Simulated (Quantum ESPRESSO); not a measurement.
# 2H-WS2, 1 layer: k-mesh convergence, part 2 of 3

Wanted: the cheapest sound input for 2H-WS2, 1 layer, from a series that sets result against time.

Quantum ESPRESSO 7.5; plane-wave DFT, PBE, GBRV ultrasoft pseudopotentials.

So far. Step 2 (Self-consistent run: 23×23×1 points): The run needed 26 iterations to bring the estimated error under 1e-07 Ry; the largest force on any atom, held or free, is 2.56 eV/Å, so this geometry is far from relaxed and its levels are not those of the real material. Step 2 (Self-consistent run: 23×23×1 points): Inside the slab this potential holds the local part of the pseudopotentials, which can be repulsive at the nuclei; only its value in the vacuum has a meaning of its own.

## 3. Ground state: 17×17×1 points

Input file c1.in:

```
&control
  prefix = 'c1'
  outdir = './out'
  pseudo_dir = './pseudo'
  calculation = 'scf'
  tprnfor = .true.
/
&system
  ibrav = 0
  nat = 3
  ntyp = 2
  ecutwfc = 40
  ecutrho = 200
  occupations = 'smearing'
  smearing = 'fd'
  degauss = 0.004
  assume_isolated = 'esm'
  esm_bc = 'bc1'
/
&electrons
  conv_thr = 1e-07
  mixing_beta = 0.4
  electron_maxstep = 120
  mixing_mode = 'local-TF'
/
ATOMIC_SPECIES
  S   32.0600  s_pbe_v1.4.uspp.F.UPF
  W   183.8400  w_pbe_v1.2.uspp.F.UPF
CELL_PARAMETERS angstrom
  3.18000000000000 0.00000000000000 0.00000000000000
  -1.59000000000000 2.75396078403451 0.00000000000000
  0.00000000000000 0.00000000000000 20.47562023241895
ATOMIC_POSITIONS crystal
  S   0.333333333333 0.666666666667 -0.084872159988
  W   0.000000000000 0.000000000000 0.000000000000
  S   0.333333333333 0.666666666667 0.084872159988
K_POINTS automatic
  17 17 1 0 0 0
```

Run with:

```sh
OMP_NUM_THREADS=1 mpirun -n 4 pw.x -nk 4 -in c1.in > c1.out
```

The program printed:

```text
[banner, memory and clock lines left out]
Program PWSCF v.7.5 starts
[...]
Message from routine setup:
[...]
number of electrons       =        26.00
     number of Kohn-Sham states=           17
     kinetic-energy cutoff     =      40.0000  Ry
     charge density cutoff     =     200.0000  Ry
[...]
number of k points=    33  Fermi-Dirac smearing, width (Ry)=  0.0040
[...]
Dense  grid:    57961 G-vectors     FFT dimensions: (  27,  27, 180)
[...]
negative rho (up, down):  6.619E-02 0.000E+00
     Starting wfcs are   21 randomized atomic wfcs
[...]
negative rho (up, down):  6.562E-02 0.000E+00
[...]
estimated scf accuracy    <       0.10647840 Ry
[...]
negative rho (up, down):  6.606E-02 0.000E+00
[...]
estimated scf accuracy    <       0.04434338 Ry
[...]
negative rho (up, down):  6.944E-02 0.000E+00
[...]
estimated scf accuracy    <       0.01785375 Ry
[...]
negative rho (up, down):  6.925E-02 0.000E+00
[...]
estimated scf accuracy    <       0.00292717 Ry
[...]
negative rho (up, down):  6.852E-02 0.000E+00
[...]
estimated scf accuracy    <       0.00381532 Ry
[...]
negative rho (up, down):  6.831E-02 0.000E+00
[...]
estimated scf accuracy    <       0.00169934 Ry
[...]
negative rho (up, down):  6.817E-02 0.000E+00
[...]
estimated scf accuracy    <       0.00315130 Ry
[...]
negative rho (up, down):  6.828E-02 0.000E+00
[...]
estimated scf accuracy    <       0.00166595 Ry
[...]
negative rho (up, down):  6.839E-02 0.000E+00
[...]
estimated scf accuracy    <       0.00038445 Ry
[...]
negative rho (up, down):  6.884E-02 0.000E+00
[...]
estimated scf accuracy    <       0.00056715 Ry
[...]
negative rho (up, down):  6.862E-02 0.000E+00
[...]
estimated scf accuracy    <       0.00016260 Ry
[...]
negative rho (up, down):  6.933E-02 0.000E+00
[...]
estimated scf accuracy    <       0.00083604 Ry
[...]
negative rho (up, down):  6.914E-02 0.000E+00
[...]
estimated scf accuracy    <       0.00033484 Ry
[...]
negative rho (up, down):  6.909E-02 0.000E+00
[...]
estimated scf accuracy    <       0.00010185 Ry
[...]
negative rho (up, down):  6.906E-02 0.000E+00
[...]
estimated scf accuracy    <       0.00004627 Ry
[...]
negative rho (up, down):  6.895E-02 0.000E+00
[...]
estimated scf accuracy    <       0.00001932 Ry
[...]
negative rho (up, down):  6.896E-02 0.000E+00
[...]
estimated scf accuracy    <       0.00000033 Ry
[...]
negative rho (up, down):  6.896E-02 0.000E+00
[...]
estimated scf accuracy    <       0.00000031 Ry
[...]
negative rho (up, down):  6.897E-02 0.000E+00
[...]
estimated scf accuracy    <       0.00000018 Ry
[...]
negative rho (up, down):  6.897E-02 0.000E+00
[...]
estimated scf accuracy    <       0.00000016 Ry
[...]
negative rho (up, down):  6.897E-02 0.000E+00
[...]
the Fermi energy is    -4.8761 ev
!    total energy              =    -207.48196889 Ry
     estimated scf accuracy    <       0.00000002 Ry
     smearing contrib. (-TS)   =      -0.00000001 Ry
     internal energy E=F+TS    =    -207.48196888 Ry
[...]
one-electron contribution =     726.27350642 Ry
     hartree contribution      =    -368.23791717 Ry
     xc contribution           =     -57.92876383 Ry
     ewald contribution        =    -507.58879429 Ry
     convergence has been achieved in  21 iterations
     negative rho (up, down):  6.897E-02 0.000E+00
[...]
Total force =     0.140962     Total SCF correction =     0.000289
[...]
```

The job ended after 44 s (4 MPI ranks of Intel Xeon Platinum 8488C (Sapphire Rapids), shared host; peak memory 0.73 GiB).

Read from the output:

- Fermi energy: -4.876 eV
- valence top, on the run's zero: -5.585 eV
- conduction bottom, on the run's zero: -4.120 eV
- gap by band count: 1.465 eV
- vacuum line at the lower end of the cell, over the valence top: 5.585 eV
- vacuum line at the upper end of the cell, over the valence top: 5.585 eV

The program's own clock; routines nest. Time by routine:

| routine | wall time (s) | calls |
| --- | --- | --- |
| PWSCF | 43.69 | 1 |
| electrons | 39.91 | 1 |
| c_bands | 23.8 | 22 |
| cegterg | 18.94 | 198 |
| h_psi | 14.01 | 1148 |
| vloc_psi | 10.97 | 1148 |
| fftw | 9.96 | 25308 |
| sum_band | 6.67 | 22 |
| mix_rho | 4.58 | 22 |
| newd | 4.01 | 22 |
| init_run | 3.07 | 1 |
| calbec | 2.07 | 1382 |
| ffts | 2.03 | 2276 |
| h_psi:calbec | 1.6 | 1148 |

Counted from each run's own zero (the valence top), the vacuum level differs from the first run's by +16 meV.

## 4. Ground state: 12×12×1 points

c2.in is the input of step 3 with these lines changed:

```diff
@@ -1,3 +1,3 @@
 &control
-  prefix = 'c1'
+  prefix = 'c2'
   outdir = './out'
@@ -37,2 +37,2 @@
 K_POINTS automatic
-  17 17 1 0 0 0
+  12 12 1 0 0 0
```

Run with:

```sh
OMP_NUM_THREADS=1 mpirun -n 4 pw.x -nk 4 -in c2.in > c2.out
```

The program printed:

```text
[banner, memory and clock lines left out]
Program PWSCF v.7.5 starts
[...]
Message from routine setup:
[...]
number of electrons       =        26.00
     number of Kohn-Sham states=           17
     kinetic-energy cutoff     =      40.0000  Ry
     charge density cutoff     =     200.0000  Ry
[...]
number of k points=    19  Fermi-Dirac smearing, width (Ry)=  0.0040
[...]
Dense  grid:    57961 G-vectors     FFT dimensions: (  27,  27, 180)
[...]
negative rho (up, down):  6.619E-02 0.000E+00
     Starting wfcs are   21 randomized atomic wfcs
[...]
negative rho (up, down):  6.561E-02 0.000E+00
[...]
estimated scf accuracy    <       0.10654418 Ry
[...]
negative rho (up, down):  6.604E-02 0.000E+00
[...]
estimated scf accuracy    <       0.04423052 Ry
[...]
negative rho (up, down):  6.948E-02 0.000E+00
[...]
estimated scf accuracy    <       0.01781173 Ry
[...]
negative rho (up, down):  6.924E-02 0.000E+00
[...]
estimated scf accuracy    <       0.00309253 Ry
[...]
negative rho (up, down):  6.855E-02 0.000E+00
[...]
estimated scf accuracy    <       0.00423939 Ry
[...]
negative rho (up, down):  6.834E-02 0.000E+00
[...]
estimated scf accuracy    <       0.00142761 Ry
[...]
negative rho (up, down):  6.821E-02 0.000E+00
[...]
estimated scf accuracy    <       0.00339321 Ry
[...]
negative rho (up, down):  6.823E-02 0.000E+00
[...]
estimated scf accuracy    <       0.00184540 Ry
[...]
negative rho (up, down):  6.834E-02 0.000E+00
[...]
estimated scf accuracy    <       0.00028653 Ry
[...]
negative rho (up, down):  6.896E-02 0.000E+00
[...]
estimated scf accuracy    <       0.00077979 Ry
[...]
negative rho (up, down):  6.868E-02 0.000E+00
[...]
estimated scf accuracy    <       0.00012518 Ry
[...]
negative rho (up, down):  6.934E-02 0.000E+00
[...]
estimated scf accuracy    <       0.00053177 Ry
[...]
negative rho (up, down):  6.915E-02 0.000E+00
[...]
estimated scf accuracy    <       0.00053276 Ry
[...]
negative rho (up, down):  6.908E-02 0.000E+00
[...]
estimated scf accuracy    <       0.00017462 Ry
[...]
negative rho (up, down):  6.905E-02 0.000E+00
[...]
estimated scf accuracy    <       0.00007281 Ry
[...]
negative rho (up, down):  6.894E-02 0.000E+00
[...]
estimated scf accuracy    <       0.00006032 Ry
[...]
negative rho (up, down):  6.895E-02 0.000E+00
[...]
estimated scf accuracy    <       0.00000227 Ry
[...]
negative rho (up, down):  6.895E-02 0.000E+00
[...]
estimated scf accuracy    <       0.00000622 Ry
[...]
negative rho (up, down):  6.897E-02 0.000E+00
[...]
estimated scf accuracy    <       0.00000555 Ry
[...]
negative rho (up, down):  6.897E-02 0.000E+00
[...]
estimated scf accuracy    <       0.00000102 Ry
[...]
negative rho (up, down):  6.897E-02 0.000E+00
[...]
estimated scf accuracy    <       0.00000069 Ry
[...]
negative rho (up, down):  6.897E-02 0.000E+00
[...]
estimated scf accuracy    <       0.00000014 Ry
[...]
negative rho (up, down):  6.897E-02 0.000E+00
[...]
the Fermi energy is    -4.8750 ev
!    total energy              =    -207.48197471 Ry
     estimated scf accuracy    <       0.00000002 Ry
     smearing contrib. (-TS)   =      -0.00000002 Ry
     internal energy E=F+TS    =    -207.48197469 Ry
[...]
one-electron contribution =     726.27281266 Ry
     hartree contribution      =    -368.23716288 Ry
     xc contribution           =     -57.92883018 Ry
     ewald contribution        =    -507.58879429 Ry
     convergence has been achieved in  23 iterations
     negative rho (up, down):  6.897E-02 0.000E+00
[...]
Total force =     0.140790     Total SCF correction =     0.000302
[...]
```

Run time: 31 s. Hardware: 4 MPI ranks; peak memory 0.69 GiB; 2.1 min of CPU time.

This step gave:

- free energy: -2822.9361 eV
- Fermi energy: -4.875 eV
- valence top, on the run's zero: -5.548 eV
- conduction bottom, on the run's zero: -4.136 eV
- gap by band count: 1.411 eV
- vacuum line at the lower end of the cell, over the valence top: 5.548 eV
- vacuum line at the upper end of the cell, over the valence top: 5.548 eV

The program's own clock; routines nest. Time by routine:

```
  routine  wall time (s)  calls
    PWSCF          30.54      1
electrons           27.4      1
  c_bands          12.93     24
  cegterg          10.55    120
    h_psi           7.83    707
 vloc_psi           6.16    707
     fftw            5.6  15464
 sum_band           5.45     24
  mix_rho           4.39     24
     newd           3.71     24
 init_run            2.5      1
     ffts           1.99   2494
   hinit0           1.16      1
   calbec           1.13    847
```

Counted from each run's own zero (the valence top), the vacuum level differs from the first run's by -22 meV.

## 5. Ground state: 9×9×1 points

c3.in is the input of step 4 with these lines changed:

```diff
@@ -1,3 +1,3 @@
 &control
-  prefix = 'c2'
+  prefix = 'c3'
   outdir = './out'
@@ -37,2 +37,2 @@
 K_POINTS automatic
-  12 12 1 0 0 0
+  9 9 1 0 0 0
```

Run with:

```sh
OMP_NUM_THREADS=1 mpirun -n 4 pw.x -nk 4 -in c3.in > c3.out
```

The program printed:

```text
[banner, memory and clock lines left out]
Program PWSCF v.7.5 starts
[...]
Message from routine setup:
[...]
number of electrons       =        26.00
     number of Kohn-Sham states=           17
     kinetic-energy cutoff     =      40.0000  Ry
     charge density cutoff     =     200.0000  Ry
[...]
number of k points=    12  Fermi-Dirac smearing, width (Ry)=  0.0040
[...]
Dense  grid:    57961 G-vectors     FFT dimensions: (  27,  27, 180)
[...]
negative rho (up, down):  6.619E-02 0.000E+00
     Starting wfcs are   21 randomized atomic wfcs
[...]
negative rho (up, down):  6.563E-02 0.000E+00
[...]
estimated scf accuracy    <       0.10696156 Ry
[...]
negative rho (up, down):  6.608E-02 0.000E+00
[...]
estimated scf accuracy    <       0.04437574 Ry
[...]
negative rho (up, down):  6.943E-02 0.000E+00
[...]
estimated scf accuracy    <       0.01785529 Ry
[...]
negative rho (up, down):  6.926E-02 0.000E+00
[...]
estimated scf accuracy    <       0.00286693 Ry
[...]
negative rho (up, down):  6.850E-02 0.000E+00
[...]
estimated scf accuracy    <       0.00362973 Ry
[...]
negative rho (up, down):  6.837E-02 0.000E+00
[...]
estimated scf accuracy    <       0.00158865 Ry
[...]
negative rho (up, down):  6.825E-02 0.000E+00
[...]
estimated scf accuracy    <       0.00297532 Ry
[...]
negative rho (up, down):  6.825E-02 0.000E+00
[...]
estimated scf accuracy    <       0.00146079 Ry
[...]
negative rho (up, down):  6.835E-02 0.000E+00
[...]
estimated scf accuracy    <       0.00113980 Ry
[...]
negative rho (up, down):  6.900E-02 0.000E+00
[...]
estimated scf accuracy    <       0.00043416 Ry
[...]
negative rho (up, down):  6.893E-02 0.000E+00
[...]
estimated scf accuracy    <       0.00063011 Ry
[...]
negative rho (up, down):  6.925E-02 0.000E+00
[...]
estimated scf accuracy    <       0.00049704 Ry
[...]
negative rho (up, down):  6.900E-02 0.000E+00
[...]
estimated scf accuracy    <       0.00003583 Ry
[...]
negative rho (up, down):  6.901E-02 0.000E+00
[...]
estimated scf accuracy    <       0.00001897 Ry
[...]
negative rho (up, down):  6.900E-02 0.000E+00
[...]
estimated scf accuracy    <       0.00000107 Ry
[...]
negative rho (up, down):  6.897E-02 0.000E+00
[...]
estimated scf accuracy    <       0.00000820 Ry
[...]
negative rho (up, down):  6.898E-02 0.000E+00
[...]
estimated scf accuracy    <       0.00000131 Ry
[...]
negative rho (up, down):  6.898E-02 0.000E+00
[...]
the Fermi energy is    -4.8453 ev
!    total energy              =    -207.48195535 Ry
     estimated scf accuracy    <       0.00000003 Ry
     smearing contrib. (-TS)   =      -0.00000002 Ry
     internal energy E=F+TS    =    -207.48195534 Ry
[...]
one-electron contribution =     726.26845779 Ry
     hartree contribution      =    -368.23279406 Ry
     xc contribution           =     -57.92882477 Ry
     ewald contribution        =    -507.58879429 Ry
     convergence has been achieved in  18 iterations
     negative rho (up, down):  6.898E-02 0.000E+00
[...]
Total force =     0.141274     Total SCF correction =     0.000502
[...]
```

The job ended after 24 s (4 MPI ranks; peak memory 0.66 GiB).

Numbers from this step:

```
free energy                                                    : -2822.9358 eV
Fermi energy                                                   : -4.845 eV
valence top, on the run's zero                                 : -5.546 eV
conduction bottom, on the run's zero                           : -4.041 eV
gap by band count                                              : 1.505 eV
vacuum line at the lower end of the cell, over the valence top : 5.546 eV
vacuum line at the upper end of the cell, over the valence top : 5.546 eV
```

The program's own clock; routines nest. Time by routine:

```
  routine  wall time (s)  calls
    PWSCF          23.44      1
electrons          19.86      1
  c_bands           7.61     19
  cegterg           5.97     57
 sum_band           4.57     19
    h_psi           4.43    348
  mix_rho           3.66     19
 vloc_psi           3.48    348
     newd           3.31     19
     fftw           3.17   7569
 init_run           2.65      1
     ffts           1.92   1885
   hinit0           1.42      1
      fft           1.08    257
```

Counted from each run's own zero (the valence top), the vacuum level differs from the first run's by -24 meV.

## 6. SCF with pw.x: 6×6×1 points

c4.in is the input of step 5 with these lines changed:

```diff
@@ -1,3 +1,3 @@
 &control
-  prefix = 'c3'
+  prefix = 'c4'
   outdir = './out'
@@ -37,2 +37,2 @@
 K_POINTS automatic
-  9 9 1 0 0 0
+  6 6 1 0 0 0
```

Run with:

```sh
OMP_NUM_THREADS=1 mpirun -n 4 pw.x -nk 2 -in c4.in > c4.out
```

The program printed:

```text
[banner, memory and clock lines left out]
Program PWSCF v.7.5 starts
[...]
Message from routine setup:
[...]
number of electrons       =        26.00
     number of Kohn-Sham states=           17
     kinetic-energy cutoff     =      40.0000  Ry
     charge density cutoff     =     200.0000  Ry
[...]
number of k points=     7  Fermi-Dirac smearing, width (Ry)=  0.0040
[...]
Dense  grid:    57961 G-vectors     FFT dimensions: (  27,  27, 180)
[...]
negative rho (up, down):  6.619E-02 0.000E+00
     Starting wfcs are   21 randomized atomic wfcs
[...]
negative rho (up, down):  6.560E-02 0.000E+00
[...]
estimated scf accuracy    <       0.10692971 Ry
[...]
negative rho (up, down):  6.605E-02 0.000E+00
[...]
estimated scf accuracy    <       0.04437555 Ry
[...]
negative rho (up, down):  6.948E-02 0.000E+00
[...]
estimated scf accuracy    <       0.01787509 Ry
[...]
negative rho (up, down):  6.915E-02 0.000E+00
[...]
estimated scf accuracy    <       0.00250380 Ry
[...]
negative rho (up, down):  6.854E-02 0.000E+00
[...]
estimated scf accuracy    <       0.00310005 Ry
[...]
negative rho (up, down):  6.838E-02 0.000E+00
[...]
estimated scf accuracy    <       0.00175621 Ry
[...]
negative rho (up, down):  6.822E-02 0.000E+00
[...]
estimated scf accuracy    <       0.00250873 Ry
[...]
negative rho (up, down):  6.830E-02 0.000E+00
[...]
estimated scf accuracy    <       0.00114067 Ry
[...]
negative rho (up, down):  6.839E-02 0.000E+00
[...]
estimated scf accuracy    <       0.00042361 Ry
[...]
negative rho (up, down):  6.883E-02 0.000E+00
[...]
estimated scf accuracy    <       0.00139799 Ry
[...]
negative rho (up, down):  6.869E-02 0.000E+00
[...]
estimated scf accuracy    <       0.00036366 Ry
[...]
negative rho (up, down):  6.929E-02 0.000E+00
[...]
estimated scf accuracy    <       0.00063530 Ry
[...]
negative rho (up, down):  6.917E-02 0.000E+00
[...]
estimated scf accuracy    <       0.00001630 Ry
[...]
negative rho (up, down):  6.900E-02 0.000E+00
[...]
estimated scf accuracy    <       0.00003148 Ry
[...]
negative rho (up, down):  6.893E-02 0.000E+00
[...]
estimated scf accuracy    <       0.00001609 Ry
[...]
negative rho (up, down):  6.896E-02 0.000E+00
[...]
estimated scf accuracy    <       0.00000435 Ry
[...]
negative rho (up, down):  6.898E-02 0.000E+00
[...]
estimated scf accuracy    <       0.00000014 Ry
[...]
negative rho (up, down):  6.896E-02 0.000E+00
[...]
estimated scf accuracy    <       0.00000025 Ry
[...]
negative rho (up, down):  6.898E-02 0.000E+00
[...]
the Fermi energy is    -4.8682 ev
!    total energy              =    -207.48179459 Ry
     estimated scf accuracy    <       0.00000008 Ry
     smearing contrib. (-TS)   =      -0.00000005 Ry
     internal energy E=F+TS    =    -207.48179454 Ry
[...]
one-electron contribution =     726.27069764 Ry
     hartree contribution      =    -368.23468897 Ry
     xc contribution           =     -57.92900891 Ry
     ewald contribution        =    -507.58879429 Ry
     convergence has been achieved in  19 iterations
     negative rho (up, down):  6.898E-02 0.000E+00
[...]
Total force =     0.140942     Total SCF correction =     0.000434
[...]
```

Wall time 17 s (4 MPI ranks); peak memory 0.43 GiB.

Numbers from this step:

* free energy: -2822.9336 eV
* Fermi energy: -4.868 eV
* valence top, on the run's zero: -5.544 eV
* conduction bottom, on the run's zero: -4.133 eV
* gap by band count: 1.411 eV
* vacuum line at the lower end of the cell, over the valence top: 5.544 eV
* vacuum line at the upper end of the cell, over the valence top: 5.544 eV

The program's own clock; routines nest. Time by routine:

| routine | wall time (s) | calls |
| --- | --- | --- |
| PWSCF | 16.62 | 1 |
| electrons | 14.81 | 1 |
| c_bands | 5.29 | 20 |
| cegterg | 4.26 | 80 |
| sum_band | 4.23 | 20 |
| newd | 3.34 | 20 |
| h_psi | 3.15 | 478 |
| vloc_psi | 2.55 | 478 |
| fftw | 2.54 | 10596 |
| mix_rho | 1.67 | 20 |
| init_run | 1.17 | 1 |
| ffts | 0.98 | 1956 |
| hinit0 | 0.52 | 1 |
| v_of_rho | 0.45 | 20 |

Counted from each run's own zero (the valence top), the vacuum level differs from the first run's by -26 meV.

(Continued in part 3 of 3.)

[Logs are printed without paths, hosts, clocks, repeated set-up lines and the standing remarks that a program may print on its own settings, such as how far it seeks lower states.]

[Hosts, paths, dates, database ids (printed as entryN), source tags and the programs' standing remarks are cut or masked in the printed files.]

[Maps of the electrostatic potential energy from the unnamed code leave out the sawtooth potential of an applied field or a dipole correction, so their vacuum need not be flat; planar profiles and work functions include it.]
